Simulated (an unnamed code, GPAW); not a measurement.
# Cutoff, mesh and smearing for 2H-TiI2 monolayer, part 2 of 3

Aim: the settings at which the work function of 2H-TiI2 monolayer stops moving. Where a layer proves gapped, the work function hangs on where the smearing puts the Fermi level, and the band edges take its place.

GPAW 26.7.0 and the unnamed code; unnamed-code plane waves; layer without images along its normal, relaxation of atoms and in-plane cell (the session's first sound run).

So far. Step 2 (Relaxing the atoms): The relaxation lowered the energy of the cell by 0.132 eV.

## Step 3: Plane waves, PBE

The work function is the vacuum plateau of the electrostatic potential less the Fermi level; a dipole layer lets the two faces have plateaus of their own.

This step: GPAW, PAW setups; slab in vacuum (GPAW 26.7.0).

The cell differs from the one that the last finished run ended in (c 31.395 → 17.617 Å).

Input file run.py:

```python
import json
import numpy as np
from ase import Atoms
from gpaw import GPAW, PW

slab = Atoms(
    ['I', 'Ti', 'I'],
    positions=[
        [0.00000, 2.17083, 7.00000],
        [0.00000, -0.00000, 8.80837],
        [0.00000, 2.17083, 10.61675]],
    cell=[[3.75999, 0.0, 0.0], [-1.88, 3.25625, 0.0], [0.0, 0.0, 17.6167]],
    pbc=[True, True, False])

slab.calc = GPAW(mode=PW(400), xc='PBE', kpts={'size': (9, 9, 1), 'gamma': True},
                 occupations={'name': 'fermi-dirac', 'width': 0.05}, nbands='140%',
                 convergence={'density': 1e-05}, maxiter=200,
                 poissonsolver={'dipolelayer': 'xy'},
                 symmetry={'tolerance': 1e-3}, txt='slab.txt')
result = {}
energy = slab.get_potential_energy()
fermi = slab.calc.get_fermi_level()
v = slab.calc.get_electrostatic_potential().mean((0, 1)) - fermi
n = slab.calc.get_pseudo_density().mean((0, 1))
L = slab.cell[2, 2]
z = np.arange(len(v)) * L / len(v)
low, high = slab.positions[:, 2].min(), slab.positions[:, 2].max()
below, above = np.interp([low - 4.8, high + 4.8], z, v)
slopes = [np.interp(x, z, np.gradient(v, z)) for x in (low - 4.8, high + 4.8)]
eps = np.array([[slab.calc.get_eigenvalues(k, s) for k in range(len(slab.calc.get_ibz_k_points()))]
                for s in range(slab.calc.get_number_of_spins())]) - fermi
top, bottom = eps[eps < 0].max(), eps[eps > 0].min()
dipole = slab.get_dipole_moment()[2]
print(f'energy {energy:.4f} eV, Fermi level {fermi:.4f} eV, dipole {dipole:.5f} e A')
print(f'potential 4.8 A off the faces, from the Fermi level: lower {below:.4f} eV, upper {above:.4f} eV')
print(f'slope of the potential there: lower {slopes[0]:.5f}, upper {slopes[1]:.5f} eV/A')
print(f'nearest levels on the mesh: {top:.4f} and {bottom:.4f} eV')
print('magnetic moment', round(slab.get_magnetic_moment(), 3))
result.update(energy=energy, fermi=fermi, dipole=dipole, below=below, above=above, slopes=slopes, edges=[top, bottom],
              z=z.tolist(), v=v.tolist(), n=n.tolist(), positions=slab.positions.tolist(),
              forces=slab.get_forces(apply_constraint=False).tolist(), moments=slab.get_magnetic_moments().tolist())
json.dump(result, open('result.json', 'w'))
```

Run with:

```sh
$ OMP_NUM_THREADS=1 OPENBLAS_NUM_THREADS=1 python run.py
```

Log:

```text
energy -11.5791 eV, Fermi level 0.9019 eV, dipole 0.00076 e A
potential 4.8 A off the faces, from the Fermi level: lower 3.3769 eV, upper 3.3678 eV
slope of the potential there: lower -0.00031, upper 0.00031 eV/A
nearest levels on the mesh: -0.2947 and 0.3868 eV
magnetic moment 0.0
```

This step gave:

| Property | Result |
| --- | --- |
| dipole along the normal | 7.61e-4 e·Å |
| levels nearest the Fermi level on the mesh | -0.2947, 0.3868 eV from the Fermi level |
| upper work function | 3.368 eV |
| lower work function | 3.377 eV |
| upper ionisation energy | 3.663 eV |

Table of electrostatic potential energy of an electron (without an applied field's), less the Fermi level, planar mean by z:

| z (Å) | electrostatic potential energy of an electron (without an applied field's), less the Fermi level, planar mean (eV) |
| --- | --- |
| 0.0 | 3.37 |
| 0.5 | 3.38 |
| 1.0 | 3.38 |
| 1.5 | 3.38 |
| 2.0 | 3.38 |
| 2.5 | 3.38 |
| 3.0 | 3.38 |
| 3.5 | 3.37 |
| 4.0 | 3.37 |
| 4.5 | 3.33 |
| 5.0 | 3.20 |
| 5.5 | 2.60 |
| 6.0 | 0.0539 |
| 6.5 | -9.05 |
| 7.0 | -20.0 |
| 7.5 | -10.0 |
| 8.0 | -3.99 |
| 8.5 | -9.12 |
| 9.0 | -10.7 |
| 9.5 | -4.40 |
| 10.0 | -7.46 |
| 10.5 | -19.3 |
| 11.0 | -12.5 |
| 11.5 | -1.26 |
| 12.0 | 2.28 |
| 12.5 | 3.12 |
| 13.0 | 3.31 |
| 13.5 | 3.35 |
| 14.0 | 3.36 |
| 14.5 | 3.37 |
| 15.0 | 3.37 |
| 15.5 | 3.37 |
| 16.0 | 3.37 |
| 16.5 | 3.37 |
| 17.0 | 3.37 |
| 17.5 | 3.37 |

The pseudo valence density, planar mean oscillates, so the rows of the table below give means over windows of 1.15 Å about each position, cut where the curve ends. Its maxima inside the range that stand out by 2 % of the span (Å: e/Å³): 6.5: 0.312, 7.6: 0.357, 8.8: 1.03, 10.1: 0.357, 11.1: 0.312. Its minima: 6.9: 0.161, 8.0: 0.278, 9.6: 0.278, 10.7: 0.161.

Pseudo valence density, planar mean against z; means over each step:

z (Å), pseudo valence density, planar mean (e/Å³) and a bar:
```
     2.88       0.00 
     4.02       0.00 
     5.17       0.02 #
     6.33       0.21 #########
     7.47       0.28 ############
     8.62       0.69 ##############################
     9.77       0.34 ###############
    10.92       0.24 ##########
    12.07       0.06 ###
    13.22       0.00 
    14.37       0.00
```

Force by atom:

| atom | x (eV/Å) | y (eV/Å) | z (eV/Å) | size |
| --- | --- | --- | --- | --- |
| I1 | 0.0000 | 0.0000 | -0.0708 | 0.0708 |
| Ti2 | 0.0000 | 0.0000 | 0.0000 | 0.0000 |
| I3 | 0.0000 | 0.0000 | 0.0708 | 0.0708 |

The layer is gapped, so the Fermi level lies somewhere inside the gap, set by smearing and numerics, and these work functions are no property of the material; the band edges below the vacuum level are. The potential is flat to 3.1e-4 eV/Å where it is read, so the vacuum is wide enough. The geometry is the other program's minimum; here the largest force on a free atom is 0.071 eV/Å.

## Step 4: Cutoff 200

The cutoff limits how sharply the smooth valence waves can vary, which tells mostly near the atoms.

run.py, as its differences from that of step 3:

```diff
@@ -14,3 +14,3 @@
 
-slab.calc = GPAW(mode=PW(400), xc='PBE', kpts={'size': (9, 9, 1), 'gamma': True},
+slab.calc = GPAW(mode=PW(200), xc='PBE', kpts={'size': (9, 9, 1), 'gamma': True},
                  occupations={'name': 'fermi-dirac', 'width': 0.05}, nbands='140%',
```

Log:

```text
energy -10.7933 eV, Fermi level 0.9291 eV, dipole 0.00076 e A
potential 4.8 A off the faces, from the Fermi level: lower 3.3605 eV, upper 3.3514 eV
slope of the potential there: lower -0.00096, upper 0.00096 eV/A
nearest levels on the mesh: -0.2874 and 0.3801 eV
magnetic moment 0.0
```

The run finished. A setting was moved off its sound value on purpose, so it serves as a test and not as the result.

The fault put into the input: a cutoff under that of the base run: the energy of the cell lies 0.79 eV from the base value, and the gap on the mesh is 0.667 eV against 0.682 (ecut = 200).

The two runs compared:

| quantity | this run | sound run | difference |
| --- | --- | --- | --- |
| upper work function (eV) | 3.3514 | 3.3678 | -0.0165 |
| lower work function (eV) | 3.3605 | 3.3769 | -0.0165 |
| upper ionisation energy (eV) | 3.6387 | 3.6625 | -0.0238 |

## Step 5: Cutoff 300

The cutoff limits how sharply the smooth valence waves can vary, which tells mostly near the atoms.

run.py, as its differences from that of step 4:

```diff
@@ -14,3 +14,3 @@
 
-slab.calc = GPAW(mode=PW(200), xc='PBE', kpts={'size': (9, 9, 1), 'gamma': True},
+slab.calc = GPAW(mode=PW(300), xc='PBE', kpts={'size': (9, 9, 1), 'gamma': True},
                  occupations={'name': 'fermi-dirac', 'width': 0.05}, nbands='140%',
```

Log:

```text
energy -11.3516 eV, Fermi level 0.9089 eV, dipole 0.00076 e A
potential 4.8 A off the faces, from the Fermi level: lower 3.3711 eV, upper 3.3620 eV
slope of the potential there: lower -0.00026, upper 0.00026 eV/A
nearest levels on the mesh: -0.2943 and 0.3881 eV
magnetic moment 0.0
```

The run finished. A setting was moved off its sound value on purpose, so it serves as a test and not as the result.

The fault put into the input: a cutoff under that of the base run: the energy of the cell lies 0.23 eV from the base value, and the gap on the mesh is 0.682 eV against 0.682 (ecut = 300).

Side by side:

| quantity | this run | sound run | difference |
| --- | --- | --- | --- |
| upper work function (eV) | 3.3620 | 3.3678 | -0.00586 |
| lower work function (eV) | 3.3711 | 3.3769 | -0.00586 |
| upper ionisation energy (eV) | 3.6563 | 3.6625 | -0.00621 |

## Step 6: Cutoff 700: ecut = 700

The cutoff limits how sharply the smooth valence waves can vary, which tells mostly near the atoms.

run.py, as its differences from that of step 5:

```diff
@@ -14,3 +14,3 @@
 
-slab.calc = GPAW(mode=PW(300), xc='PBE', kpts={'size': (9, 9, 1), 'gamma': True},
+slab.calc = GPAW(mode=PW(700), xc='PBE', kpts={'size': (9, 9, 1), 'gamma': True},
                  occupations={'name': 'fermi-dirac', 'width': 0.05}, nbands='140%',
```

Log:

```text
energy -11.6634 eV, Fermi level 0.9000 eV, dipole 0.00076 e A
potential 4.8 A off the faces, from the Fermi level: lower 3.3782 eV, upper 3.3691 eV
slope of the potential there: lower -0.00030, upper 0.00030 eV/A
nearest levels on the mesh: -0.2937 and 0.3870 eV
magnetic moment 0.0
```

This step gave:

```
levels nearest the Fermi level on the mesh : -0.2937, 0.3870 eV from the Fermi level
upper work function                        : 3.369 eV
lower work function                        : 3.378 eV
```

Electrostatic potential energy of an electron (without an applied field's), less the Fermi level, planar mean against z:

| z (Å) | electrostatic potential energy of an electron (without an applied field's), less the Fermi level, planar mean (eV) |
| --- | --- |
| 0 | 3.37 |
| 1 | 3.38 |
| 2 | 3.38 |
| 3 | 3.38 |
| 4 | 3.37 |
| 5 | 3.20 |
| 6 | 0.0597 |
| 7 | -20.1 |
| 8 | -3.95 |
| 9 | -10.7 |
| 10 | -7.43 |
| 11 | -12.5 |
| 12 | 2.29 |
| 13 | 3.31 |
| 14 | 3.37 |
| 15 | 3.37 |
| 16 | 3.37 |
| 17 | 3.37 |

The pseudo valence density, planar mean oscillates, so the rows of the table below give means over windows of 0.5 Å about each position, cut where the curve ends. Its maxima inside the range that stand out by 2 % of the span (Å: e/Å³): 6.52: 0.312, 7.50: 0.357, 8.81: 1.03, 10.11: 0.357, 11.09: 0.312. Its minima: 7.01: 0.154, 7.99: 0.277, 9.62: 0.277, 10.60: 0.154.

Pseudo valence density, planar mean against z; means over each step:

| z (Å) | pseudo valence density, planar mean (e/Å³) |
| --- | --- |
| 3.0 | 3.0e-5 |
| 3.5 | 1.2e-4 |
| 4.0 | 5.0e-4 |
| 4.5 | 0.00216 |
| 5.0 | 0.00955 |
| 5.5 | 0.0413 |
| 6.0 | 0.150 |
| 6.5 | 0.277 |
| 7.0 | 0.201 |
| 7.5 | 0.324 |
| 8.0 | 0.312 |
| 8.5 | 0.692 |
| 9.0 | 0.815 |
| 9.5 | 0.344 |
| 10.0 | 0.330 |
| 10.5 | 0.216 |
| 11.0 | 0.269 |
| 11.5 | 0.190 |
| 12.0 | 0.0562 |
| 12.5 | 0.0133 |
| 13.0 | 0.00304 |
| 13.5 | 7.1e-4 |
| 14.0 | 1.7e-4 |
| 14.5 | 4.2e-5 |

Force by atom:

| atom | x (eV/Å) | y (eV/Å) | z (eV/Å) | size |
| --- | --- | --- | --- | --- |
| I1 | 0.0000 | 0.0000 | -0.0646 | 0.0646 |
| Ti2 | 0.0000 | 0.0000 | 0.0000 | 0.0000 |
| I3 | 0.0000 | 0.0000 | 0.0646 | 0.0646 |

The highest filled level lies 0.294 eV under the Fermi level, so the ionisation energy from the upper face is 3.369 + 0.294 = 3.663 eV, against 3.663 eV in the base run.

## Step 7: K mesh 3×3

The mesh in the plane samples the bands: a metal's Fermi level needs it dense, and band edges must lie on it.

run.py, as its differences from that of step 6:

```diff
@@ -14,3 +14,3 @@
 
-slab.calc = GPAW(mode=PW(700), xc='PBE', kpts={'size': (9, 9, 1), 'gamma': True},
+slab.calc = GPAW(mode=PW(400), xc='PBE', kpts={'size': (3, 3, 1), 'gamma': True},
                  occupations={'name': 'fermi-dirac', 'width': 0.05}, nbands='140%',
```

Log:

```text
energy -11.4560 eV, Fermi level 0.9682 eV, dipole 0.00076 e A
potential 4.8 A off the faces, from the Fermi level: lower 3.3173 eV, upper 3.3082 eV
slope of the potential there: lower -0.00041, upper 0.00041 eV/A
nearest levels on the mesh: -0.3174 and 0.3188 eV
magnetic moment 0.0
```

The run finished with changed settings (kpts = [3, 3]); it serves as a test.

Side by side:

| quantity | this run | sound run | difference |
| --- | --- | --- | --- |
| upper work function (eV) | 3.3082 | 3.3678 | -0.0596 |
| lower work function (eV) | 3.3173 | 3.3769 | -0.0596 |
| upper ionisation energy (eV) | 3.6256 | 3.6625 | -0.0369 |

One result that differs is the upper work function, 3.31 eV against 3.37 eV.

## Step 8: K mesh 5×5

The mesh in the plane samples the bands: a metal's Fermi level needs it dense, and band edges must lie on it.

run.py, as its differences from that of step 7:

```diff
@@ -14,3 +14,3 @@
 
-slab.calc = GPAW(mode=PW(400), xc='PBE', kpts={'size': (3, 3, 1), 'gamma': True},
+slab.calc = GPAW(mode=PW(400), xc='PBE', kpts={'size': (5, 5, 1), 'gamma': True},
                  occupations={'name': 'fermi-dirac', 'width': 0.05}, nbands='140%',
```

Log:

```text
energy -11.5777 eV, Fermi level 0.8403 eV, dipole 0.00076 e A
potential 4.8 A off the faces, from the Fermi level: lower 3.4370 eV, upper 3.4278 eV
slope of the potential there: lower -0.00031, upper 0.00031 eV/A
nearest levels on the mesh: -0.4618 and 0.5088 eV
magnetic moment 0.0
```

The run finished with changed settings (kpts = [5, 5]); it serves as a test.

Side by side:

| quantity | this run | sound run | difference |
| --- | --- | --- | --- |
| upper work function (eV) | 3.4278 | 3.3678 | 0.0600 |
| lower work function (eV) | 3.4370 | 3.3769 | 0.0600 |
| upper ionisation energy (eV) | 3.8897 | 3.6625 | 0.227 |

One result that differs is the upper ionisation energy, 3.89 eV against 3.66 eV.

## Step 9: K mesh 14×14: kpts = [14, 14]

The mesh in the plane samples the bands: a metal's Fermi level needs it dense, and band edges must lie on it.

run.py, as its differences from that of step 8:

```diff
@@ -14,3 +14,3 @@
 
-slab.calc = GPAW(mode=PW(400), xc='PBE', kpts={'size': (5, 5, 1), 'gamma': True},
+slab.calc = GPAW(mode=PW(400), xc='PBE', kpts={'size': (14, 14, 1), 'gamma': True},
                  occupations={'name': 'fermi-dirac', 'width': 0.05}, nbands='140%',
```

Log:

```text
energy -11.5792 eV, Fermi level 0.8892 eV, dipole 0.00076 e A
potential 4.8 A off the faces, from the Fermi level: lower 3.3896 eV, upper 3.3805 eV
slope of the potential there: lower -0.00031, upper 0.00031 eV/A
nearest levels on the mesh: -0.3259 and 0.3964 eV
magnetic moment 0.0
```

This step gave:

```yaml
levels_nearest_the_fermi_level_on_the_mesh: -0.3259, 0.3964 eV from the Fermi level
upper_work_function: 3.380 eV
lower_work_function: 3.390 eV
upper_ionisation_energy: 3.706 eV
```

The highest filled level lies 0.326 eV under the Fermi level, so the ionisation energy from the upper face is 3.380 + 0.326 = 3.706 eV, against 3.663 eV in the base run.

## Step 10: Scheme Fermi-Dirac, smearing 0.01

Smearing changes the occupations near the Fermi level, and with them the level itself. Smearing helps the SCF of a metal converge, but it blurs occupations at band edges near the Fermi level.

run.py, as its differences from that of step 9:

```diff
@@ -14,4 +14,4 @@
 
-slab.calc = GPAW(mode=PW(400), xc='PBE', kpts={'size': (14, 14, 1), 'gamma': True},
-                 occupations={'name': 'fermi-dirac', 'width': 0.05}, nbands='140%',
+slab.calc = GPAW(mode=PW(400), xc='PBE', kpts={'size': (9, 9, 1), 'gamma': True},
+                 occupations={'name': 'fermi-dirac', 'width': 0.01}, nbands='140%',
                  convergence={'density': 1e-05}, maxiter=200,
```

Log:

```text
energy -11.5791 eV, Fermi level 0.8155 eV, dipole 0.00076 e A
potential 4.8 A off the faces, from the Fermi level: lower 3.4633 eV, upper 3.4542 eV
slope of the potential there: lower -0.00031, upper 0.00031 eV/A
nearest levels on the mesh: -0.2082 and 0.4733 eV
magnetic moment 0.0
```

This step gave:

| Item | Value |
| --- | --- |
| levels nearest the Fermi level on the mesh | -0.2082, 0.4733 eV from the Fermi level |
| upper work function | 3.454 eV |
| lower work function | 3.463 eV |
| upper ionisation energy | 3.662 eV |

The electrostatic potential energy of an electron (without an applied field's), less the Fermi level, planar mean by z:

z (Å), electrostatic potential energy of an electron (without an applied field's), less the Fermi level, planar mean (eV) and a bar from the least value:
```
        0        3.5 ##############################
        1        3.5 ##############################
        2        3.5 ##############################
        3        3.5 ##############################
        4        3.5 ##############################
        5        3.3 ##############################
        6        0.1 ##########################
        7      -19.9 
        8       -3.9 #####################
        9      -10.6 ############
       10       -7.4 ################
       11      -12.4 ##########
       12        2.4 #############################
       13        3.4 ##############################
       14        3.5 ##############################
       15        3.5 ##############################
       16        3.5 ##############################
       17        3.5 ##############################
```

The highest filled level lies 0.208 eV under the Fermi level, so the ionisation energy from the upper face is 3.454 + 0.208 = 3.662 eV, against 3.663 eV in the base run.

## Step 11: The ladder

The runs compared:

| no. | run | upper ionisation energy (eV) |
| --- | --- | --- |
| 1 | pw | 3.663 |
| 2 | cutoff 700 | 3.663 |
| 3 | k mesh 14×14 | 3.706 |
| 4 | scheme Fermi-Dirac, smearing 0.01 | 3.662 |

(Continued in part 3 of 3.)

[Logs are printed without paths, hosts, clocks, repeated set-up lines and the standing remarks that a program may print on its own settings, such as how far it seeks lower states.]

[Hosts, paths, dates, database ids (printed as entryN), source tags and the programs' standing remarks are cut or masked in the printed files.]
